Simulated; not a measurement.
# 1T-PbI2 bilayer (AA) in a perpendicular field, part 2 of 4

Aim: how the 1T-PbI2 bilayer (AA) screens a field along its normal, and what the field does to its bands. A positive field points along +c.

Plane-wave DFT, PBE-D3(BJ), built-in PAW (the session's first sound run).

So far, gap on the k-mesh (eV): step 2 (relaxation) 2.45.

### Step 3. Atoms held, field 0

A sawtooth potential applies the field, turning back in the middle of the vacuum. With the dipole correction the typed value is the field outside the slab. The induced dipole is small, so the SCF threshold is tight.

The cell differs from the one that the last finished run ended in (c 44.778 → 28.808 Å).

Input file input.yaml:

```yaml
crystal:
  lattice:
    - [4.5543712442, 0.0, 0.0]
    - [-2.2771856221, 3.9442011957, 0.0]
    - [0.0, 0.0, 28.8084662822]
  atoms:
    - { symbol: I, position: [0.6666666667, 0.3333333333, 0.312408162] }
    - { symbol: Pb, position: [0.0, 0.0, 0.3783826026] }
    - { symbol: I, position: [0.3333333333, 0.6666666667, 0.4441614418] }
    - { symbol: I, position: [0.6666666667, 0.3333333333, 0.5558385582] }
    - { symbol: Pb, position: [0.0, 0.0, 0.6216173974] }
    - { symbol: I, position: [0.3333333333, 0.6666666667, 0.687591838] }
kpoints:
  mp_grid: { grid: [12, 12, 1] }
  band_path:
    path: [[0, 0, 0], [0.5, 0, 0], [0.33333333, 0.33333333, 0], [0, 0, 0]]
    npoints: 16
hamiltonian:
  xc: pbe
  dispersion: d3bj
scf:
  occupations: { method: fermi_dirac, width: 0.05 }
  convergence: { dr2_threshold: 1.0e-10 }
efield:
  axis: 3
  dipole_correction: true
  ramp_position: 0.97
  ramp_width: 0.06
  amplitude: 0
output:
  dos: { projected: true, e_range: [-6, 5] }
  bader: true
  write_potential: true
  write_density: true
  volumetric_format: npy
  elf: true
```

Run with:

```console
> dft run input.yaml --threads 4 --pin off --max-ram 12288MiB --backend cpu --events-out ev --progress --plain --runs-dir out
```

Numbers of over 12 decimals in the logs are rounded to 6 here.

Log:

```text
[...]
Crystal: 6 atoms, lattice volume = 517.497 Å³
Basis set: ecut = 420 eV, 10159 PW (Γ)
Bands: 58, of which v1, the nominal top of the filled ones, is band 48 counted from 1 (47 counted from 0)
Symmetry: 6 space group operations
k-points: 19 of 144 (time reversal used)
[...]
SCF iter   1: F=—  HF=-53869.964668 eV  |F-HF|=—  |Δ(HF+E_count)|=         —  Δρ=5.74e-4  dr2=8.31e-3  ethr=1.77e-3  p=0.000 e·Å  D=6.35e-14 V/Å  ΔV_dip=-0.00 eV  dr2_dipole=3.56e-8  V_vac-E_F(+/−)=5.09/5.09 eV  ⟨swp⟩=13.0  Hψ=5848  notcnv=0
efield: sawtooth ramp at fractional position 0.9700 (set: `efield.ramp_position`, or a place that a band, a saddle search or an elastic batch's reference lends), width 0.0600; the density the first Hamiltonian is built on has a dipole p = 0.000 e·Å; the dipole correction subtracts the counter field D = 6.35e-14 V/Å, which shifts the + side's vacuum level by -0.00 eV against the − side's; the planar-averaged density in the ramp window peaks in size at 1.4e-6 e/Å³
[...]
SCF iter   2: F=—  HF=-53869.968160 eV  |F-HF|=—  |Δ(HF+E_count)|=   3.49e-3  Δρ=5.66e-4  dr2=1.12e-2  ethr=8.65e-6  p=-0.000 e·Å  D=-4.37e-5 V/Å  ΔV_dip=0.00 eV  dr2_dipole=2.49e-7  V_vac-E_F(+/−)=4.96/4.96 eV  ⟨swp⟩=2.9  Hψ=2403  notcnv=0  defer=67
[...]
SCF iter  11: F=-53869.967276 eV  HF=-53869.967276 eV  |F-HF|=1.02e-10  |Δ(HF+E_count)|=  4.29e-10  Δρ=5.71e-8  dr2=1.74e-11  ethr=1.00e-12  p=-0.000 e·Å  D=-5.48e-8 V/Å  ΔV_dip=0.00 eV  dr2_dipole=8.20e-15  V_vac-E_F(+/−)=4.95/4.95 eV  ⟨swp⟩=13.7  Hψ=3996  notcnv=0
SCF 1 converged in 11 iterations: F = -53869.967276 eV  dr2 = 1.74e-11
[...]
NSCF: frozen V_eff on 49 k-points
efield: sawtooth ramp at fractional position 0.9700 (kept from the solve that this one continues, or follows in the run), width 0.0600; the density the first Hamiltonian is built on has a dipole p = -0.000 e·Å; the dipole correction subtracts the counter field D = -5.48e-8 V/Å, which shifts the + side's vacuum level by +0.00 eV against the − side's; the planar-averaged density in the ramp window peaks in size at 1.0e-6 e/Å³
[...]
SCF converged after 11 iterations
Free energy (F): -53869.967276 eV
[...]
Internal energy: -53869.967276 eV  (E = F + TS)
E sigma→0 (E₀):  -53869.967276 eV
Fermi energy:    0.504300 eV
Dipole field:    D = 0.000000 V/Å  (p = 0.000000 e·Å, saw-weighted, corrected)
Work function:   Φ+ = 4.9545 eV   Φ− = 4.9545 eV
Levels:          The Fermi level and band energies are counted from a zero that moves with the ramp; work functions are not
[...]
--- Band table (eV; the first three rows and the last of 19) ---
  k-point 0: bands = [... 44 lower, -1.4366, -1.3790, -1.3790, -0.8227, 1.6491, 1.7921, 2.5685, 2.5685, ... 6 higher]
  k-point 1: bands = [... 44 lower, -1.4516, -1.3571, -1.0911, -0.7968, 1.8691, 1.9741, 2.5444, 2.6304, ... 6 higher]
  k-point 2: bands = [... 44 lower, -1.4736, -1.3501, -0.9499, -0.8182, 2.1042, 2.2984, 2.6458, 2.7817, ... 6 higher]
  k-point 18: bands = [... 44 lower, -1.6105, -1.6105, -1.2466, -0.9222, 2.7804, 2.7804, 3.2483, 3.2483, ... 6 higher]
--- Bader charges: 6 sites ---
  site symbol  charge [e]  shift [e]
     0      I     -0.4661     0.0000
     1     Pb      0.9287     0.0000
     2      I     -0.4626     0.0000
     3      I     -0.4626     0.0000
     4     Pb      0.9287     0.0000
     5      I     -0.4661     0.0000
  estimated error of the sums over rays = 3.7e-4 e
```

Wall time 23 s (4 threads of Intel Xeon 6975P-C (Granite Rapids), shared host); peak memory 1.6 GiB; 91 s of CPU time.

In the SCF lines HF is the Harris–Foulkes energy and dr2 the Hartree energy of the density residual, in eV; the loop may stop once dr2 is under the threshold and the program's other checks hold. Hψ counts applications of the Hamiltonian.

This step gave:

| Property | Result |
| --- | --- |
| dipole along the normal | 5.99e-8 e·Å |
| gap along the path | 2.447 eV |
| smallest direct gap along the path | 2.472 eV |
| ionisation energy, upper face | 6.256 eV |
| electron affinity, upper face | 3.810 eV |
| gap, the smaller of path and mesh | 2.446 eV |

Running mean over a fixed 2.7 Å (it still follows the layers) of the planar mean; the ramp of the sawtooth is left out. Table of electron's electrostatic potential energy less the Fermi level by z:

```tsv
z (Å)	electron's electrostatic potential energy less the Fermi level (eV)
4	4.95
5	4.95
6	4.91
7	4.16
8	2.15
9	-0.346
10	-2.96
11	-3.50
12	-2.65
13	0.163
14	1.79
15	1.67
16	-0.377
17	-2.99
18	-3.50
19	-2.63
20	0.220
21	2.57
22	4.47
23	4.93
24	4.95
25	4.95
```

The density of states has structure finer than the step of the table below, so its rows give means over 0.25 eV, whole bins alone (the curve runs from -6 to 3.13 eV). Peaks (eV: height): -3.440: 12.9, -2.470: 15.7, -2.090: 35.3, -1.450: 18.9, 2.050: 12.1, 2.550: 34.5, 2.630: 19.7.

Table of density of states by energy, zero at the Fermi level of the run, which the smearing sets inside the gap; means over each step:

```tsv
energy (eV)	density of states (states/eV a cell)
-4.75	0
-4.50	0.0319
-4.25	2.61
-4.00	5.85
-3.75	4.95
-3.50	7.43
-3.25	8.15
-3.00	9.05
-2.75	5.95
-2.50	10.8
-2.25	11.3
-2.00	14.0
-1.75	5.83
-1.50	8.29
-1.25	1.76
-1.00	0
-0.75	0
-0.50	0
-0.25	0
0.00	0
0.25	0
0.50	0
0.75	0
1.00	0
1.25	0.221
1.50	0.888
1.75	3.56
2.00	7.56
2.25	8.78
2.50	11.6
2.75	9.06
3.00	5.54
```

Projected DOS per atom over height of the atomic layer and energy from the Fermi level. Layers: I Pb I I Pb I from below.

Ten even steps from '0' (0.00 states/eV) to '9' (3.78 states/eV), each cell a mean:
```
041140
191191
181181
020020
000000
000000
000000
000000
000000
000000
000000
414414
808808
704407
413314
324423
213312
112211
000000
000000
000000
000000
```
Columns: height of the atomic layer (Å) from 9 to 19.8 (not evenly spaced); rows upwards: energy from the Fermi level (eV) from -5.96 to 3.13.

Electronic bands along the path, in eV, zero at the Fermi level of the run, which the smearing sets inside the gap:

```tsv
point	band 45	band 46	band 47	band 48	band 49	band 50	band 51	band 52
Γ	-1.94	-1.88	-1.88	-1.33	1.14	1.29	2.06	2.06
halfway	-2.01	-1.88	-1.66	-1.39	1.65	1.95	2.43	2.51
M	-2.17	-2.04	-1.98	-1.73	1.78	1.98	2.56	2.60
halfway	-2.25	-2.09	-1.64	-1.62	2.18	2.26	2.56	2.58
K	-2.11	-2.11	-1.75	-1.43	2.28	2.28	2.74	2.74
halfway	-2.18	-1.91	-1.45	-1.41	2.06	2.19	2.22	2.42
Γ	-1.94	-1.88	-1.88	-1.33	1.14	1.29	2.06	2.06
```

Electrostatic potential energy in the ca plane at fractional y = 0.000, with atoms of Pb within 0.2 Å of it. With pseudopotentials it is smooth inside the atoms' cores, unlike the true potential.

Ten even steps from '0' (-37 eV) to '9' (5 eV), each cell a mean:
```
99999999999999999999984001027899999999998500
99999999999999999999987200158999999999998730
99999999999999999999998755688999999999999875
99999999999999999999999888899999999999999988
99999999999999999999899999999989999999989999
99999999999999999998899999999888999999888999
99999999999999999998899999999889999999889999
99999999999999999999999998999999999999999999
99999999999999999999998877889999999999999887
99999999999999999999987521378999999999999852
99999999999999999999985000037999999999998610
99999999999999999999983012017899999999998401
```
Columns run along c (16.0 Å, from fractional 0.07 to 0.62 of the cell; values clipped at the 3rd and 97th percentile), rows up along a (4.6 Å). Atoms in or near the plane, at fractional coordinates: Pb at (0.38, 0.00), Pb at (0.62, 0.00).

ELF in the ca plane at fractional y = 0.000, with atoms of Pb within 0.2 Å of it. It is the smooth field of the valence electrons, not physical close to the nuclei.

Ten even steps from '0' (0.00) to '9' (0.76), each cell a mean:
```
00000000000000000000135400254100000000002541
00000000000000000001124544543110000000112354
00000000000000001344322445432234200013432234
00000000000000124678753222224687520037875322
00000000000000146899985211147999730158998621
00000000000000247999997310258999830169999741
00000000000000247899996310258999830159999731
00000000000000135789874211136898620148987421
00000000000000013466532334323466410025653223
00000000000000000122123555542122100001212345
00000000000000000000124521453100000000002452
00000000000000000000135300154200000000003540
```
Columns run along c (16.0 Å, from fractional 0.07 to 0.62 of the cell), rows up along a (4.6 Å). Atoms in or near the plane, at fractional coordinates: Pb at (0.38, 0.00), Pb at (0.62, 0.00).

Valence density in the ca plane at fractional y = 0.000, with atoms of Pb within 0.2 Å of it. It is the smooth field of the valence electrons, not physical close to the nuclei.

Ten steps, logarithmic in the rise over the least value, from '0' (0.00 × 1e0 e/Å³) to '9' (8.81 × 1e0 e/Å³), each cell a mean:
```
00000000000000000000124799853100000000001468
00000000000000000000113577642100000000011356
00000000000000000001112344321111000000111234
00000000000000000011111122111111100001111112
00000000000000000122221111112222110011222111
00000000000000000122221100112222110012222210
00000000000000000122221100112222110012222111
00000000000000000112221111111221100011222111
00000000000000000011111233221111000001111122
00000000000000000000112455432110000000011245
00000000000000000000124688752100000000001368
00000000000000000000124799863100000000002479
```
Columns run along c (16.0 Å, from fractional 0.07 to 0.62 of the cell), rows up along a (4.6 Å). Atoms in or near the plane, at fractional coordinates: Pb at (0.38, 0.00), Pb at (0.62, 0.00).

The gap is 2.45 eV, with the valence edge 6.26 eV and the conduction edge 3.81 eV under the upper vacuum level. Spin-orbit coupling, left out in this run, matters for the bands of elements this heavy.

### Step 4. Atoms held, field 0.03 V/Å

Changes to input.yaml since step 3:

```diff
@@ -28,6 +28,4 @@
   ramp_width: 0.06
-  amplitude: 0
+  amplitude: 0.03
 output:
-  dos: { projected: true, e_range: [-6, 5] }
-  bader: true
   write_potential: true
@@ -35,2 +33 @@
   volumetric_format: npy
-  elf: true
```

Log:

```text
[...]
Crystal: 6 atoms, lattice volume = 517.497 Å³
Basis set: ecut = 420 eV, 10159 PW (Γ)
Bands: 58, of which v1, the nominal top of the filled ones, is band 48 counted from 1 (47 counted from 0)
Symmetry: 6 space group operations
k-points: 19 of 144 (time reversal used)
[...]
k-point 0: bands = [... 44 lower, -1.4361, -1.3741, -1.3741, -0.8223, 1.6463, 1.7949, 2.5644, 2.5644, ... 6 higher]
  k-point 1: bands = [... 44 lower, -1.4555, -1.3529, -1.0916, -0.7958, 1.8654, 1.9777, 2.5399, 2.6275, ... 6 higher]
  k-point 2: bands = [... 44 lower, -1.4767, -1.3469, -0.9524, -0.8155, 2.1021, 2.3003, 2.6440, 2.7781, ... 6 higher]
  k-point 18: bands = [... 44 lower, -1.6122, -1.6070, -1.2479, -0.9209, 2.7777, 2.7812, 3.2473, 3.2511, ... 6 higher]
[key lines of the parts left out:]
SCF converged after 13 iterations
Free energy (F): -53869.967784 eV
Fermi energy:    0.503994 eV
Dipole field:    D = 0.011844 V/Å  (p = 0.033871 e·Å, saw-weighted, corrected)
```

Run time: 18 s. Hardware: 4 threads; peak memory 1.4 GiB.

The dipole is 0.0339 e·Å, and the gap 2.442 eV.

### Step 5. Single point, field -0.03 V/Å

Changes to input.yaml since step 4:

```diff
@@ -28,3 +28,3 @@
   ramp_width: 0.06
-  amplitude: 0.03
+  amplitude: -0.03
 output:
```

Log:

```text
[...]
Crystal: 6 atoms, lattice volume = 517.497 Å³
Basis set: ecut = 420 eV, 10159 PW (Γ)
Bands: 58, of which v1, the nominal top of the filled ones, is band 48 counted from 1 (47 counted from 0)
Symmetry: 6 space group operations
k-points: 19 of 144 (time reversal used)
[...]
k-point 0: bands = [... 44 lower, -1.4361, -1.3741, -1.3741, -0.8223, 1.6463, 1.7949, 2.5644, 2.5644, ... 6 higher]
  k-point 1: bands = [... 44 lower, -1.4555, -1.3529, -1.0916, -0.7958, 1.8654, 1.9777, 2.5399, 2.6275, ... 6 higher]
  k-point 2: bands = [... 44 lower, -1.4767, -1.3469, -0.9524, -0.8155, 2.1021, 2.3003, 2.6440, 2.7781, ... 6 higher]
  k-point 18: bands = [... 44 lower, -1.6122, -1.6070, -1.2479, -0.9209, 2.7777, 2.7812, 3.2473, 3.2511, ... 6 higher]
[key lines of the parts left out:]
SCF converged after 13 iterations
Free energy (F): -53869.967784 eV
Fermi energy:    0.503994 eV
Dipole field:    D = -0.011844 V/Å  (p = -0.033871 e·Å, saw-weighted, corrected)
```

Wall time 18 s (4 threads); peak memory 1.4 GiB.

The dipole is -0.0339 e·Å, and the gap 2.442 eV.

### Step 6. Atoms held, field 0.15 V/Å

Changes to input.yaml since step 5:

```diff
@@ -28,3 +28,3 @@
   ramp_width: 0.06
-  amplitude: -0.03
+  amplitude: 0.15
 output:
```

Log:

```text
[...]
Crystal: 6 atoms, lattice volume = 517.497 Å³
Basis set: ecut = 420 eV, 10159 PW (Γ)
Bands: 58, of which v1, the nominal top of the filled ones, is band 48 counted from 1 (47 counted from 0)
Symmetry: 6 space group operations
k-points: 19 of 144 (time reversal used)
[...]
k-point 0: bands = [... 44 lower, -1.4230, -1.3076, -1.3076, -0.8124, 1.5953, 1.8442, 2.5037, 2.5037, ... 6 higher]
  k-point 1: bands = [... 44 lower, -1.5023, -1.2911, -1.1025, -0.7742, 1.8068, 2.0332, 2.4780, 2.5679, ... 6 higher]
  k-point 2: bands = [... 44 lower, -1.4908, -1.2926, -0.9967, -0.7682, 2.0600, 2.3372, 2.6076, 2.7212, ... 6 higher]
  k-point 18: bands = [... 44 lower, -1.6022, -1.5762, -1.2762, -0.8936, 2.7498, 2.7657, 3.2603, 3.2777, ... 6 higher]
[key lines of the parts left out:]
SCF converged after 13 iterations
Free energy (F): -53869.979978 eV
Fermi energy:    0.499457 eV
Dipole field:    D = 0.059222 V/Å  (p = 0.169367 e·Å, saw-weighted, corrected)
```

Elapsed: 18 s, on 4 threads; peak memory 1.4 GiB.

The dipole is 0.169 e·Å, and the gap 2.359 eV.

### Step 7. Single point, field 0.25 V/Å

Changes to input.yaml since step 6:

```diff
@@ -28,3 +28,3 @@
   ramp_width: 0.06
-  amplitude: 0.15
+  amplitude: 0.25
 output:
```

Log:

```text
[...]
Crystal: 6 atoms, lattice volume = 517.497 Å³
Basis set: ecut = 420 eV, 10159 PW (Γ)
Bands: 58, of which v1, the nominal top of the filled ones, is band 48 counted from 1 (47 counted from 0)
Symmetry: 6 space group operations
k-points: 19 of 144 (time reversal used)
[...]
k-point 0: bands = [... 44 lower, -1.4014, -1.2384, -1.2384, -0.7944, 1.5340, 1.9023, 2.4390, 2.4390, ... 6 higher]
  k-point 1: bands = [... 44 lower, -1.4499, -1.2248, -1.1168, -0.7391, 1.7424, 2.0911, 2.4152, 2.5035, ... 6 higher]
  k-point 2: bands = [... 44 lower, -1.4787, -1.2304, -1.0471, -0.7115, 2.0034, 2.3805, 2.5622, 2.6578, ... 6 higher]
  k-point 18: bands = [... 44 lower, -1.5768, -1.5345, -1.3201, -0.8517, 2.7098, 2.7331, 3.2889, 3.3146, ... 6 higher]
[key lines of the parts left out:]
SCF converged after 14 iterations
Free energy (F): -53870.002564 eV
Fermi energy:    0.495582 eV
Dipole field:    D = 0.098728 V/Å  (p = 0.282349 e·Å, saw-weighted, corrected)
```

The job ended after 19 s (4 threads; peak memory 1.4 GiB).

The dipole is 0.282 e·Å, and the gap 2.236 eV.

### Step 8. Atoms held, field -0.25 V/Å

Changes to input.yaml since step 7:

```diff
@@ -28,4 +28,6 @@
   ramp_width: 0.06
-  amplitude: 0.25
+  amplitude: -0.25
 output:
+  dos: { projected: true, e_range: [-6, 5] }
+  bader: true
   write_potential: true
@@ -33 +35,2 @@
   volumetric_format: npy
+  elf: true
```

Log:

```text
[...]
Crystal: 6 atoms, lattice volume = 517.497 Å³
Basis set: ecut = 420 eV, 10159 PW (Γ)
Bands: 58, of which v1, the nominal top of the filled ones, is band 48 counted from 1 (47 counted from 0)
Symmetry: 6 space group operations
k-points: 19 of 144 (time reversal used)
[...]
k-point 18: bands = [... 44 lower, -1.5768, -1.5345, -1.3201, -0.8517, 2.7098, 2.7331, 3.2889, 3.3146, ... 6 higher]
--- Bader charges: 6 sites ---
  site symbol  charge [e]  shift [e]
     0      I     -0.4491     0.0000
     1     Pb      0.9289     0.0000
     2      I     -0.4733     0.0000
     3      I     -0.4515     0.0000
     4     Pb      0.9280     0.0000
     5      I     -0.4829     0.0000
  estimated error of the sums over rays = 4.1e-4 e
[key lines of the parts left out:]
SCF converged after 14 iterations
Free energy (F): -53870.002564 eV
Fermi energy:    0.495582 eV
Dipole field:    D = -0.098728 V/Å  (p = -0.282350 e·Å, saw-weighted, corrected)
```

Run time: 24 s. Hardware: 4 threads; peak memory 1.6 GiB.

The dipole is -0.282 e·Å, and the gap 2.236 eV.

### Step 9. Response, atoms held

This step: plane-wave DFT, PBE-D3(BJ), built-in PAW; response to a field along the normal, atoms held.

The dipoles give the slope, and the difference of two potentials shows where the field is screened.

Numbers from this step:

```
equivalent conductor thickness p/(ε₀AE) : 11.37 Å
distance between the outer atoms        : 10.81 Å
```

The dipole of the cell by applied field:

```tsv
applied field (V/Å)	dipole of the cell (e·Å)
-0.250	-0.282
-0.030	-0.0339
0.000	0
0.030	0.0339
0.150	0.169
0.250	0.282
```

Local field over the applied field, running mean. From the potentials at -0.03 and 0.03 V/Å; running mean over 2.5 Å. The local field over applied field by z:

```tsv
z (Å)	local field over applied field
5	0.996
6	0.964
7	0.797
8	0.474
9	0.183
10	0.0919
11	0.0882
12	0.0970
13	0.204
14	0.359
15	0.340
16	0.171
17	0.0922
18	0.0880
19	0.0968
20	0.226
21	0.540
22	0.845
23	0.975
24	0.997
```

Electrons, planar mean, per unit field. Table of induced electron density by z:

```tsv
z (Å)	induced electron density (e/Å³ per V/Å)
5	1.7e-5
6	1.7e-4
7	0.00122
8	0.00318
9	8.6e-4
10	-2.9e-4
11	1.5e-4
12	1.9e-5
13	-0.00132
14	-0.00181
15	0.00223
16	8.7e-4
17	-2.5e-4
18	1.2e-4
19	3.4e-5
20	-0.00137
21	-0.00321
22	-8.7e-4
23	-1.1e-4
24	-1.1e-5
```

The smaller of the gaps on the path and on the k-mesh, counted as 0 under 0.03 eV. The gap by applied field:

```tsv
applied field (V/Å)	gap (eV)
-0.250	2.24
-0.030	2.44
0.000	2.45
0.030	2.44
0.150	2.36
0.250	2.24
```

By hand: between -0.03 and 0.03 V/Å the dipole changes by 0.06774 e·Å, a slope of 1.129 e·Å²/V. A perfect conductor of thickness t has p = ε₀AEt, so t = 180.95 × 1.129 / 17.963 = 11.37 Å (e/ε₀ = 180.95 V·Å, A in Å²).

The induced dipole is that of a conductor 11.37 Å thick.

[end of part 2 of 4]

[Logs are printed without paths, hosts, clocks, repeated set-up lines and the standing remarks that a program may print on its own settings, such as how far it seeks lower states.]

[Hosts, paths, dates, database ids (printed as entryN), source tags and the programs' standing remarks are cut or masked in the printed files.]

[Maps of the electrostatic potential energy from the program leave out the sawtooth potential of an applied field or a dipole correction, so their vacuum need not be flat; planar profiles and work functions include it.]
